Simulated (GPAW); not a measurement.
# Conductance of a monatomic germanium chain with one bond stretched by 2 Å

An atomic wire pulled apart at one bond passes from metallic contact to tunnelling within a few ångströms. Anyone modelling such a junction would like to calculate the conductance at one stretch and carry it to others by a simple law. Here the value at 1.2 Å is carried to 2 Å for a hypothetical straight chain of germanium atoms, which is metallic, unlike the bulk semiconductor. The first attempt below contains an error; it comes to light in a check and is corrected before any comparison is made.

| quantity | symbol | value | unit | origin |
| --- | --- | --- | --- | --- |
| open channels per spin of the perfect chain | $N$ | 3 | – | computed [1] |
| stretch at the anchor | $d_1$ | 1.2 | Å | chosen condition |
| conductance there | $g_1$ | 0.8929 | G₀ | computed [1] |
| stretch asked for | $d_2$ | 2 | Å | chosen condition |
| level of the transmission function | $\text{level}$ | PBE, dzp atomic-orbital basis | – | computed [1] |

[1] Computed: GPAW 26.7.0, PAW setups; Landauer transmission from Green's functions with principal layers (ASE), zero bias.

The conductance at the anchor is itself a computed value. The unit is $G_0=2e^2/h$, which includes both spins.

## Two half-chains and a weak link

Each channel is modelled as a chain with one orbital per atom, on-site energy zero, hopping $-t$ and spacing $a$. Its band is $E=-2t\cos ka$. Removing the end atom of a semi-infinite chain leaves the same chain, so the Green's function $g_s$ of the end atom obeys

$$g_s=\frac{1}{E-t^2g_s}.$$

The retarded solution, with negative imaginary part for $0<ka<\pi$, is

$$g_s=-\frac{e^{ika}}{t}.$$

Two such chains are now joined by a hopping $-t'$, with $t'=\alpha t$. An electron crosses the link once, or three times, or five times, and so on. Dyson's equation sums these paths as a geometric series:

$$G_{LR}=-t'g_s^2\sum_{n=0}^{\infty}(t'^2g_s^2)^n=-\frac{t'g_s^2}{1-t'^2g_s^2}.$$

The series converges for $\alpha<1$. For coherent, elastic transport the transmission is $T=\Gamma^2|G_{LR}|^2$, where each end atom is coupled to the rest of its chain by $\Gamma=-2t^2\,\mathrm{Im}\,g_s=2t\sin ka$. Since $|g_s|=1/t$,

$$T=\frac{4\alpha^2\sin^2ka}{|1-\alpha^2e^{2ika}|^2}
=\frac{4\alpha^2\sin^2ka}{1+\alpha^4-2\alpha^2\cos2ka}.$$

For $\alpha=1$ this gives $T=1$ at every energy in the band, as an unbroken chain must.

Three approximations follow. The Fermi level is put at the band centre, $ka=\pi/2$, with the end atoms' on-site energies unchanged:

$$T=\frac{4\alpha^2}{(1+\alpha^2)^2}.$$

All $N$ channels are taken as alike, so the conductance in units of $G_0$ is $g=NT$. The hopping is taken to decay as $\alpha=e^{-\gamma d}$ with the stretch $d$, so that one known point fixes $\gamma$.

## First attempt

The transmission per channel at the anchor is

$$T_1=\frac{g_1}{N}=\frac{0.8929}{3}=0.2976.$$

Hopping is an amplitude and transmission a probability, so the hopping ratio is taken as the square root:

$$\alpha_1=\sqrt{T_1}=\sqrt{0.2976}=0.5455.$$

The exponential law gives $\alpha_2^2=\exp(2\ln\alpha_1\,d_2/d_1)$, and hence

$$g_2=3\times\frac{4\exp(2\ln(0.5455)\times2.000/1.200)}{\left[1+\exp(2\ln(0.5455)\times2.000/1.200)\right]^2}=1.24\ G_0.$$

## The check that fails

This exceeds the 0.8929 $G_0$ at the smaller stretch, although the model's conductance can only fall as the bond lengthens. Putting $\alpha_1=0.5455$ back into the transmission formula locates the fault: it returns about 0.7, not 0.2976.

The square root treats $T$ as $\alpha^2$. The derived formula has a factor of four at small $\alpha$ and saturates as $\alpha$ approaches one, so the true $\alpha$ is much smaller than $\sqrt T$. The formula has to be inverted. Taking its root gives $\sqrt T(1+\alpha^2)=2\alpha$, a quadratic equation whose two solutions have the product one. The weakened bond belongs to the smaller:

$$\alpha=\frac{1-\sqrt{1-T}}{\sqrt T}.$$

## Corrected working

At the anchor,

$$\alpha_1=\frac{1-\sqrt{1-0.2976}}{\sqrt{0.2976}}=\frac{1-0.8381}{0.5455}=\frac{0.1619}{0.5455}=0.2968.$$

Put back into the transmission formula, this value does return $T_1$. The decay constant is

$$\gamma=-\frac{\ln\alpha_1}{d_1}=-\frac{\ln(0.2968)}{1.200\ \text{Å}}=1.012\ \text{Å}^{-1}.$$

At the larger stretch,

$$\alpha_2=e^{-\gamma d_2}=\exp(-1.012\times2.000)=0.1321,$$

$$T_2=\frac{4\times0.1321^2}{(1+0.1321^2)^2}=0.06743,$$

$$g_2=NT_2=3\times0.06743=0.202\ G_0.$$

The same $\gamma$ gives the stretch at which half of the unbroken chain's conductance is lost. Setting $T=1/2$ in the inverted formula yields $\alpha_{1/2}=\sqrt2-1$, so

$$d_{1/2}=-\frac{\ln(\sqrt2-1)}{1.012\ \text{Å}^{-1}}=0.871\ \text{Å}.$$

| step | symbol | value | unit |
| --- | --- | --- | --- |
| transmission per channel at the anchor | $T_1$ | 0.2976 | – |
| hopping ratio at the anchor | $\alpha_1$ | 0.2968 | – |
| decay constant of the hopping | $\gamma$ | 1.012 | 1/Å |
| hopping ratio at the larger stretch | $\alpha_2$ | 0.1321 | – |
| transmission per channel there | $T_2$ | 0.06743 | – |
| conductance there | $g_2$ | 0.202 | G₀ |
| stretch at which half of the conductance is lost | $d_{1/2}$ | 0.871 | Å |

## Against the full calculation

The reference is a Landauer calculation with the PBE Hamiltonian, made self-consistent at each stretch. It is a computed curve for the same unrelaxed model junction, and the anchor is one of its points.

full calculation against the stretch (the reference) (computed: GPAW 26.7.0, PAW setups; Landauer transmission from Green's functions with principal layers (ASE), zero bias):

| stretch (Å) | G (G₀) |
| --- | --- |
| 0.200 | 2.90 |
| 0.500 | 2.43 |
| 0.800 | 1.73 |
| 1.20 | 0.893 |
| 1.60 | 0.395 |
| 2.00 | 0.160 |
| 2.60 | 0.0377 |
| 3.20 | 0.00809 |

| quantity | model | reference value | unit | model less reference |
| --- | --- | --- | --- | --- |
| conductance at 2 Å | 0.202 | 0.160 (a) | G₀ | +0.0420 (+26 %) |
| stretch of half conductance, against linear interpolation in the table | 0.871 | 0.911 (a) | Å | −0.040 (−4.4 %) |

(a) Full calculation, as in [1].

The model answers the opening question with 0.202 $G_0$, which is 26 % too high. The half-conductance stretch is 4.4 % too short, but that closeness is partly built in: the model is tied to the reference's channel number at zero stretch and to its conductance at 1.2 Å, and the half-way point lies between. Linear interpolation on a flattening curve also places the reference crossing slightly late, by roughly 0.01 Å, which is less than the difference found.

The two misses together point to a cause. Read through the model's formula, the reference has a hopping whose mean decay constant, counted from zero stretch, is smaller than $\gamma$ at the half-way point and larger than $\gamma$ at 2 Å. This is what a real bond is expected to do: the decay steepens as a barrier forms between the atoms. The full calculation shows the same steepening at energies where only one channel is open, so it does not come from mixing channels.

Treating σ and π channels as alike is also wrong, but it acts the other way. With different constant decay rates, the slowest channel would dominate at large stretch and hold the conductance above the single-rate estimate. The steepening must outweigh this effect.

Farther out the model does worse. Each additional 1.2 Å multiplies $\alpha$ by 0.2968, which lowers the conductance by a factor of about 11. From 2.00 to 3.20 Å the reference falls by a factor of roughly 20, the ratio of its two table entries. Part of that fall is artificial, because atom-centred orbitals of finite range describe the vacuum tails poorly and make the reference drop too fast at the largest stretches.

## What limits the accuracy

The limiting input is the decay constant, taken from one point and held fixed. Differentiating the transmission formula gives

$$\frac{d\ln g_2}{d\ln\gamma}=-2\gamma d_2\,\frac{1-\alpha_2^2}{1+\alpha_2^2}\approx-4.$$

One per cent more in $\gamma$ therefore takes about four per cent off the conductance at 2 Å, and an effective decay constant only some six per cent larger would remove the whole miss.

Measured cost of this study's runs, whether or not they are used above (GPAW, transmission, PBE, LCAO, Ge, 10 atoms, k-mesh 1×1×3, basis dzp, transverse mesh 1×1): 8 runs, 47 to 54 s each, on 1 thread of AMD EPYC 7R43 (Zen 3), shared host.
